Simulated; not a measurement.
# Dielectric response of SrZrO3 (001), SrO faces films, part 6 of 6

How well do thin perovskite SrZrO3 (001), SrO faces films screen a perpendicular field?

Plane-wave DFT, PBEsol, built-in PAW.

So far, ionisation energy, upper face (eV): step 2 (relaxing the film, 12 atoms, units 2) 4.55; step 23 (relaxing the film, 27 atoms, units 5) 4.74; step 24 (single point on the relaxed film, 27 atoms, units 5) 4.74; step 31 (relaxing the film, 32 atoms, units 6) 4.74; step 33 (the relaxed film, single point, 32 atoms, units 6) 4.74.

## (35) Atoms held, 32 atoms, units 6, field -0.05 V/Å

The input, input.yaml:

```yaml
crystal:
  lattice:
    - [4.1, 0.0, 0.0]
    - [0.0, 4.1, 0.0]
    - [0.0, 0.0, 42.6]
  atoms:
    - { symbol: Sr, position: [0.0, 0.0, 0.2151739356] }
    - { symbol: O, position: [0.5, 0.5, 0.2079629204] }
    - { symbol: Zr, position: [0.5, 0.5, 0.2555033363] }
    - { symbol: O, position: [0.0, 0.5, 0.256776331] }
    - { symbol: O, position: [0.5, 0.0, 0.256776331] }
    - { symbol: Sr, position: [0.0, 0.0, 0.3070891709] }
    - { symbol: O, position: [0.5, 0.5, 0.3054975706] }
    - { symbol: Zr, position: [0.5, 0.5, 0.3538740006] }
    - { symbol: O, position: [0.0, 0.5, 0.3540896007] }
    - { symbol: O, position: [0.5, 0.0, 0.3540896007] }
    - { symbol: Sr, position: [0.0, 0.0, 0.4030403361] }
    - { symbol: O, position: [0.5, 0.5, 0.4027436246] }
    - { symbol: Zr, position: [0.5, 0.5, 0.4513324228] }
    - { symbol: O, position: [0.0, 0.5, 0.4513635516] }
    - { symbol: O, position: [0.5, 0.0, 0.4513635516] }
    - { symbol: Sr, position: [0.0, 0.0, 0.5000000001] }
    - { symbol: O, position: [0.5, 0.5, 0.5000000001] }
    - { symbol: Zr, position: [0.5, 0.5, 0.5486675774] }
    - { symbol: O, position: [0.0, 0.5, 0.5486364485] }
    - { symbol: O, position: [0.5, 0.0, 0.5486364485] }
    - { symbol: Sr, position: [0.0, 0.0, 0.5969596642] }
    - { symbol: O, position: [0.5, 0.5, 0.5972563755] }
    - { symbol: Zr, position: [0.5, 0.5, 0.6461259994] }
    - { symbol: O, position: [0.0, 0.5, 0.6459103993] }
    - { symbol: O, position: [0.5, 0.0, 0.6459103993] }
    - { symbol: Sr, position: [0.0, 0.0, 0.6929108291] }
    - { symbol: O, position: [0.5, 0.5, 0.6945024294] }
    - { symbol: Zr, position: [0.5, 0.5, 0.7444966635] }
    - { symbol: O, position: [0.0, 0.5, 0.7432236687] }
    - { symbol: O, position: [0.5, 0.0, 0.7432236687] }
    - { symbol: Sr, position: [0.0, 0.0, 0.7848260643] }
    - { symbol: O, position: [0.5, 0.5, 0.7920370794] }
kpoints:
  mp_grid: { grid: [6, 6, 1] }
hamiltonian:
  xc: pbesol
scf:
  occupations: { method: fixed }
  convergence: { dr2_threshold: 1.0e-10 }
efield:
  axis: 3
  dipole_correction: true
  ramp_position: 0.97
  ramp_width: 0.06
  amplitude: -0.05
output:
  write_potential: true
  write_density: true
  volumetric_format: npy
```

The run is started by

```bash
$ dft run input.yaml --threads 4 --pin off --max-ram 16384MiB --backend cpu --events-out ev --progress --plain --runs-dir out
```

Numbers of over 12 decimals in the logs are rounded to 6 here.

Output:

```text
[...]
Crystal: 32 atoms, lattice volume = 716.106 Å³
Basis set: ecut = 420 eV, 13999 PW (Γ)
Bands: 160, of which v1, the nominal top of the filled ones, is band 128 counted from 1 (127 counted from 0)
Symmetry: 8 space group operations
k-points: 10 of 36
[...]
k-point 0: bands = [... 124 lower, 3.7343, 3.8296, 3.8296, 3.9655, 7.1799, 7.3796, 7.3879, 7.4089, ... 28 higher]
  k-point 1: bands = [... 124 lower, 3.6630, 3.7779, 3.7848, 4.0091, 7.5886, 7.6461, 7.8152, 7.9643, ... 28 higher]
  k-point 2: bands = [... 124 lower, 3.7122, 3.7898, 3.8801, 4.0203, 7.8200, 8.1975, 8.3052, 8.6477, ... 28 higher]
  k-point 9: bands = [... 124 lower, 3.9900, 4.0217, 4.0491, 4.0491, 9.6578, 9.6578, 9.9294, 9.9294, ... 28 higher]
[key lines of the parts left out:]
SCF converged after 16 iterations
Free energy (F): -59928.148816 eV
Fermi energy:    4.050139 eV
Dipole field:    D = -0.025324 V/Å  (p = -0.100218 e·Å, saw-weighted, corrected)
```

Run time: 80 s. Hardware: 4 threads of Arm Neoverse V1, shared host; peak memory 2.8 GiB; 5.3 min of CPU time.

The dipole is -0.100 e·Å, and the gap on the mesh 3.130 eV.

## (36) Response with the atoms held, 32 atoms, units 6

This step: plane-wave DFT, PBEsol, built-in PAW; response to a field along the normal, atoms held.

Local field over the applied field, running mean. From the potentials at -0.05 and 0.05 V/Å; running mean over 4.1 Å, taken twice. Table of local field over applied field by z:

| z (Å) | local field over applied field |
| --- | --- |
| 4 | 0.519 |
| 6 | 0.850 |
| 8 | 0.541 |
| 10 | 0.277 |
| 12 | 0.209 |
| 14 | 0.215 |
| 16 | 0.215 |
| 18 | 0.216 |
| 20 | 0.216 |
| 22 | 0.216 |
| 24 | 0.216 |
| 26 | 0.215 |
| 28 | 0.215 |
| 30 | 0.210 |
| 32 | 0.238 |
| 34 | 0.442 |
| 36 | 0.772 |
| 38 | 0.814 |

The induced dipole is that of a conductor 21.58 Å thick.

## (37) Electronic ε from the series

This step: plane-wave DFT, PBEsol, built-in PAW; permittivity from the thickness series, atoms held.

Each added layer adds t(1 − 1/ε) to the dipole term, so the slope against thickness gives ε without a choice of where the film ends.

This step gave:

| Property | Result |
| --- | --- |
| slope | 0.7804 |
| intercept of the fit | 2.146 Å |
| ε of the interior | 4.554 |

Equivalent conductor thickness against distance between the outer atoms:

| distance between the outer atoms (Å) | equivalent conductor thickness (Å) |
| --- | --- |
| 8.30 | 8.65 |
| 12.45 | 11.8 |
| 16.59 | 15.1 |
| 20.74 | 18.3 |
| 24.88 | 21.6 |

By hand, from the thinnest and the thickest film: slope = (21.576 − 8.646) / (24.882 − 8.305) = 0.780, so ε = 1/(1 − 0.780) = 4.55.

## (38) Static ε from the series

This step: plane-wave DFT, PBEsol, built-in PAW; permittivity from the thickness series, atoms relaxed.

The same fit for the relaxed films. The nearer its slope lies to 1, the more ε hangs on small errors.

Numbers from this step:

* slope: 1.012
* intercept of the fit: 2.424 Å

The equivalent conductor thickness by distance between the outer atoms:

| distance between the outer atoms (Å) | equivalent conductor thickness (Å) |
| --- | --- |
| 8.30 | 10.8 |
| 16.59 | 19.2 |
| 20.74 | 23.4 |

## (39) Varying the input: basis.ecutrho_ratio = 9

This step: plane-wave DFT, PBEsol, built-in PAW.

System of this step: SrZrO3 (001), SrO faces, 2 units. The cell holds 12 atoms: 3 Sr, 7 O and 2 Zr. Its edges and angles: a = 4.100 Å, b = 4.100 Å, c = 26.200 Å, α = 90.0°, β = 90.0°, γ = 90.0°. It derives from SrZrO3 (perovskite SrZrO3). Vacuum lies along c.

A run with a changed input: it repeats the earlier run at 0.05 V/Å, 2 units with basis.ecutrho_ratio to 9.

The input, input.yaml:

```yaml
crystal:
  lattice:
    - [4.1, 0.0, 0.0]
    - [0.0, 4.1, 0.0]
    - [0.0, 0.0, 26.2]
  atoms:
    - { symbol: Sr, position: [0.0, 0.0, 0.3526762751] }
    - { symbol: O, position: [0.5, 0.5, 0.3415031919] }
    - { symbol: Zr, position: [0.5, 0.5, 0.4191508054] }
    - { symbol: O, position: [0.0, 0.5, 0.4208626715] }
    - { symbol: O, position: [0.5, 0.0, 0.4208626715] }
    - { symbol: Sr, position: [0.0, 0.0, 0.4999999791] }
    - { symbol: O, position: [0.5, 0.5, 0.4999999653] }
    - { symbol: Zr, position: [0.5, 0.5, 0.5808491326] }
    - { symbol: O, position: [0.0, 0.5, 0.5791373446] }
    - { symbol: O, position: [0.5, 0.0, 0.5791373446] }
    - { symbol: Sr, position: [0.0, 0.0, 0.6473238995] }
    - { symbol: O, position: [0.5, 0.5, 0.6584967187] }
kpoints:
  mp_grid: { grid: [6, 6, 1] }
hamiltonian:
  xc: pbesol
scf:
  occupations: { method: fixed }
  convergence: { dr2_threshold: 1.0e-10 }
efield:
  axis: 3
  dipole_correction: true
  ramp_position: 0.97
  ramp_width: 0.06
  amplitude: 0.05
output:
  write_potential: true
  write_density: true
  volumetric_format: npy
basis:
  ecutrho_ratio: 9
```

Output:

```text
[...]
Crystal: 12 atoms, lattice volume = 440.422 Å³
Basis set: ecut = 420 eV, 8591 PW (Γ)
Bands: 60, of which v1, the nominal top of the filled ones, is band 48 counted from 1 (47 counted from 0)
Symmetry: 8 space group operations
k-points: 10 of 36
[...]
SCF iter   1: F=—  HF=-22692.862721 eV  |F-HF|=—  |Δ(HF+E_count)|=         —  Δρ=9.40e-2  dr2=4.76e1  ethr=3.10e-3  p=0.052 e·Å  D=2.15e-2 V/Å  ΔV_dip=-0.56 eV  dr2_dipole=5.03e-4  V_vac-E_F(+/−)=12.65/12.02 eV  ⟨swp⟩=6.2  Hψ=2442  notcnv=0  defer=80
[...]
SCF iter  15: F=-22678.923714 eV  HF=-22678.923714 eV  |F-HF|=5.09e-11  |Δ(HF+E_count)|=  8.37e-11  Δρ=9.07e-8  dr2=1.89e-11  ethr=1.00e-12  p=0.040 e·Å  D=1.65e-2 V/Å  ΔV_dip=-0.43 eV  dr2_dipole=1.76e-15  V_vac-E_F(+/−)=4.92/4.15 eV  ⟨swp⟩=24.4  Hψ=3905  notcnv=0
SCF 1 converged in 15 iterations: F = -22678.923714 eV  dr2 = 1.89e-11
[...]
SCF converged after 15 iterations
[...]
Free energy (F): -22678.923714 eV
[...]
Internal energy: -22678.923714 eV  (E = F + TS)
E sigma→0 (E₀):  -22678.923714 eV
Fermi energy:    0.850222 eV
Dipole field:    D = 0.016499 V/Å  (p = 0.040158 e·Å, saw-weighted, corrected)
Work function:   not extracted (applied field tilts the vacuum); planar V_es + V_field profile in the machine report
[...]
--- Band table (eV; the first three rows and the last of 10) ---
  k-point 0: bands = [... 44 lower, 0.2075, 0.5100, 0.5100, 0.7697, 3.9069, 4.0715, 4.1177, 4.3696, ... 8 higher]
  k-point 1: bands = [... 44 lower, 0.2217, 0.2825, 0.4573, 0.8280, 4.3926, 4.5469, 4.6109, 4.6898, ... 8 higher]
  k-point 2: bands = [... 44 lower, 0.3185, 0.3713, 0.5961, 0.8277, 5.0537, 5.1522, 5.2570, 5.8474, ... 8 higher]
  k-point 9: bands = [... 44 lower, 0.3662, 0.6740, 0.6740, 0.7728, 6.3879, 6.3879, 6.5260, 6.5260, ... 8 higher]
```

The job ended after 13 s (4 threads; peak memory 1.2 GiB).

Numbers from this step:

```yaml
gap_on_the_k_mesh: 3.057 eV
dipole_along_the_normal: 0.04016 e·Å
```

| quantity | this run | earlier run | difference |
| --- | --- | --- | --- |
| dipole along the normal (e·Å) | 0.04016 | 0.04016 | -3.6e-6 |
| gap on the k-mesh (eV) | 3.057 | 3.057 | 9.0e-5 |

Nothing in the table moves by 0.01 in its unit (for the dipole 0.5 % and 5e-5 e·Å).

## (40) Results

| Quantity | Value |
| --- | --- |
| electronic ε from the thickness series | 4.55 |
| local electronic ε, middle of 6 units | 4.62 |

What this shows: The films give an electronic ε of 4.55; a static ε was not obtained. The slope of the series and the field inside the thickest film give 4.55 and 4.62, in agreement. With relaxed atoms the series gives no finite ε: the film is polar, near an instability or conducts. The in-plane lattice constants are held at typed bulk values. Semilocal functionals tend to overestimate the electronic ε a little.

[Logs are printed without paths, hosts, clocks, repeated set-up lines and the standing remarks that a program may print on its own settings, such as how far it seeks lower states.]

[Hosts, paths, dates, database ids (printed as entryN), source tags and the programs' standing remarks are cut or masked in the printed files.]

[Maps of the electrostatic potential energy from the program leave out the sawtooth potential of an applied field or a dipole correction, so their vacuum need not be flat; planar profiles and work functions include it.]
